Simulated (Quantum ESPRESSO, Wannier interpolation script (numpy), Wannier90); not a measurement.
# Hall response of films of growing thickness, starting from Pt, part 2 of 2

Aim: see how the sheet conductances change as layers are added, starting from Pt.

Quantum ESPRESSO and Wannier90; PBE, plane waves, spinors with spin–orbit coupling; Wannier interpolation.

So far. Step 6 (Sums over the zone): On the meshes from coarse to fine the spin Hall component z:xy at 300 K reads 2.551, 2.551 and 2.551 (hbar/e) e²/h. The last step changes it by under 1 %, so at the Fermi energy the sum has settled for this model. Step 7 (The state with spin–orbit coupling, Quantum ESPRESSO): The run, held to time reversal, converged; its Fermi energy lies at 3.67 eV on this program's zero.

## (9) Berry-phase sums

Level of this step: Wannier interpolation of PBE plane-wave DFT on spinors with spin-orbit coupling, PseudoDojo norm-conserving fully relativistic potentials; rigid bands, intrinsic parts (Wannier interpolation script (numpy)).

The same sums are made on Wannier90's model.

berry.in

```
seed = w
model = wannier90
reduce_mesh = true
fermi_energy = 3.67438
temperature = 300
threads = 8
electrons = 20
meshes = 70 70 1  145 145 1  220 220 1
outer_window = -5.11 46.26
frozen_window = -5.11 5.67
l_leaves_out = 2 5  # p shells of the metals
broadening = 0.2
```

Launch:

```bash
python berry.py berry.in
```

What it wrote:

```text
Wannier interpolation of Berry-phase quantities

 bands 160, functions 36, k-points 25 (5 5 1), neighbours 8
 states in the outer window: 136 to 158; frozen: 20 to 26
 subspace: Omega_I = 27.8120 A^2 [...]; least singular value of the projections 1.34e-01; [...]; share on the trial orbitals 0.9927
 total spread 47.1374 A^2
   n      centre (A)                     spread (A^2)
   1    0.0000    0.0000    6.0198     1.8122
   2    0.0000    0.0000    6.0198     1.8122
   3    0.0000    0.0000    5.7118     1.9497
   4    0.0000    0.0000    5.7118     1.9497
   5    0.0000    0.0028    5.9032     1.8890
   6    0.0000    0.0028    5.9032     1.8890
[...]
sums are averaged over 24 operations of the point group (12 with time reversal)
 Fermi level of the model for 20 electrons at 300 K: 3.6632 eV (-11 meV from the typed one)
 model ready after 3 s

 anomalous Hall conductivity at the Fermi level (S/cm)
   mesh            T = 0: yz          zx          xy    |  T: yz          zx          xy       seconds   points summed
   70   70    1          0.0         0.0         0.0  |         0.0         0.0         0.0       2.1      4900
  145  145    1          0.0         0.0         0.0  |         0.0         0.0         0.0       1.0      2125
  220  220    1          0.0         0.0         0.0  |         0.0         0.0         0.0       2.0      4600
 mesh 70 70 1: spin Hall z:xy x:yz y:zx     791.3      98.4      15.6; orbital     886.1    -396.6      63.9; Nernst   0.000   0.000   0.000
 mesh 145 145 1: spin Hall z:xy x:yz y:zx     794.0      98.4      16.2; orbital     886.2    -396.5      63.2; Nernst   0.000   0.000   0.000
 mesh 220 220 1: spin Hall z:xy x:yz y:zx     794.6      98.4      16.1; orbital     886.7    -396.5      63.3; Nernst   0.000   0.000   0.000
 largest part removed by the averaging on the shifted mesh 70 70 1 (noise of model and mesh): ahc 1, shc 2, ohc 4

 at the Fermi level, T = 300 K: states below 20.000, density of states 4.702 /eV a cell
[...]
plasma energies xx yy zz (eV):    4.362    4.362    0.000
[...]
spin Hall conductivity ((hbar/e) S/cm); rows current, columns field
   x        89.8        0.0        0.0
             0.0      -89.8       98.4
             0.0      -16.1        0.0
   y         0.0      -89.8      -98.4
           -89.8        0.0        0.0
            16.1        0.0        0.0
   z         0.0      794.6        0.0
          -794.6        0.0        0.0
             0.0        0.0        0.0
 orbital (atom-centred) Hall conductivity ((hbar/e) S/cm); rows current, columns field
   x       -26.1        0.0        0.0
             0.0       26.1     -396.5
             0.0      -63.3        0.0
   y         0.0       26.1      396.5
            26.1        0.0        0.0
            63.3        0.0        0.0
   z         0.0      886.7        0.0
          -886.7        0.0        0.0
             0.0        0.0        0.0
[...]
done after 8 s
```

It took 8.8 s on 8 threads of Arm Neoverse V1, shared host; peak memory 0.43 GiB; 46 s of CPU time.

The model follows the run's bands within 1.5 eV of the Fermi energy to 28 meV r.m.s. and 188 meV at worst, inside the 50 and 400 meV that were set as limits.

On the meshes from coarse to fine the spin Hall component z:xy at 300 K reads 2.914, 2.924 and 2.926 (hbar/e) e²/h. The last step changes it by under 1 %, so at the Fermi energy the sum has settled for this model.

## (10) The other members

The remaining members follow the same steps, on meshes that follow the cell. Their meshes and the values on the three meshes of the zone sum are listed; a run whose values don't stand shows the reason.

| run | SCF mesh | Wannier mesh | finest sum | spin Hall value on the three meshes |
| --- | --- | --- | --- | --- |
| 3 layers of Pt | 7×7×1 | 5×5×1 | 220×220×1 | 4.682, 4.721, 4.725 |
| 4 layers of Pt | 7×7×1 | 5×5×1 | 165×165×1 | 5.412, 5.513, 5.507 |
| 5 layers of Pt | 7×7×1 | 5×5×1 | 130×130×1 | 7.106, 6.694, 6.782 |

## (11) Side by side

| run | spin Hall conductance ((hbar/e) e²/h) | miss along the path near the Fermi energy, r.m.s. (eV) |
| --- | --- | --- |
| 1 layer of Pt | 2.55 | 0.0062 |
| 2 layers of Pt | 2.93 | 0.0277 |
| 3 layers of Pt | 4.72 | 0.0382 |
| 4 layers of Pt | 5.51 | 0.0274 |
| 5 layers of Pt | 6.78 | 0.0404 |

The runs together. Table of spin Hall conductivity by shift of the Fermi energy, zero at the neutral filling; values in (hbar/e) e²/h:

| shift of the Fermi energy (eV) | 1 layer of Pt | 2 layers of Pt | 3 layers of Pt | 4 layers of Pt | 5 layers of Pt |
| --- | --- | --- | --- | --- | --- |
| -1.50 | -0.169 | 1.08 | -1.57 | 0.712 | -0.367 |
| -1.35 | -0.002 | 0.937 | -0.891 | -0.185 | -1.57 |
| -1.20 | 0.16 | 1.29 | -0.498 | -0.128 | -0.7 |
| -1.05 | -0.024 | 0.41 | -0.331 | 0.747 | -0.585 |
| -0.90 | 0.628 | 1.24 | 0.548 | 0.319 | 2.00 |
| -0.75 | 1.45 | 2.42 | 1.62 | 0.553 | 2.64 |
| -0.60 | 2.23 | 2.69 | -0.114 | 3.41 | 0.621 |
| -0.45 | 3.26 | 2.62 | 2.22 | 5.50 | 2.69 |
| -0.30 | 3.83 | 3.21 | 4.00 | 5.61 | 5.26 |
| -0.15 | 3.41 | 3.29 | 4.92 | 4.81 | 6.96 |
| 0.00 | 2.55 | 2.93 | 4.72 | 5.51 | 6.78 |
| 0.15 | 1.88 | 2.28 | 4.45 | 5.05 | 6.60 |
| 0.30 | 1.44 | 2.22 | 3.95 | 3.83 | 5.27 |
| 0.45 | 1.39 | 2.09 | 3.15 | 3.47 | 5.26 |
| 0.60 | 1.56 | 1.82 | 2.26 | 3.83 | 3.77 |
| 0.75 | 1.70 | 1.57 | 1.96 | 3.17 | 2.90 |
| 0.90 | 1.66 | 1.32 | 1.80 | 2.55 | 2.62 |
| 1.05 | 1.49 | 1.12 | 1.57 | 1.94 | 2.40 |
| 1.20 | 1.23 | 0.961 | 1.36 | 1.52 | 2.15 |
| 1.35 | 0.992 | 0.831 | 1.15 | 1.32 | 1.92 |
| 1.50 | 0.809 | 0.727 | 1.02 | 1.19 | 1.73 |

## (12) Outcome

* spin Hall conductance z:xy, 1 layer of Pt: 2.55 (hbar/e) e²/h
* spin Hall conductance z:xy, 2 layers of Pt: 2.93 (hbar/e) e²/h
* spin Hall conductance z:xy, 3 layers of Pt: 4.72 (hbar/e) e²/h
* spin Hall conductance z:xy, 4 layers of Pt: 5.51 (hbar/e) e²/h
* spin Hall conductance z:xy, 5 layers of Pt: 6.78 (hbar/e) e²/h

**Reading.** Along the series the spin Hall conductance reads 2.55, 2.93, 4.72, 5.51 and 6.78 (hbar/e) e²/h ; its largest size is found for 5 layers of Pt. The cells are built from the volumes of the elements and weren't relaxed. Only the intrinsic part is computed; wherever there are carriers, scattering adds side-jump and skew parts of either sign. The atoms were not relaxed.

[Logs and program files are shortened in this print: banners, set-up blocks, solver, clock and traceback lines can be left out without a mark of their own.]

[Logs are printed without paths, hosts, clocks, repeated set-up lines and the standing remarks that a program may print on its own settings, such as how far it seeks lower states.]

[Hosts, paths, dates, database ids (printed as entryN), source tags and the programs' standing remarks are cut or masked in the printed files.]

[Where a cell is said to come from a database of computed structures, the database is the Materials Project.]

[Lattice constants of own cells that a recipe calls measured were typed without a cited source.]

[This study's Quantum ESPRESSO runs used version 7.5.]
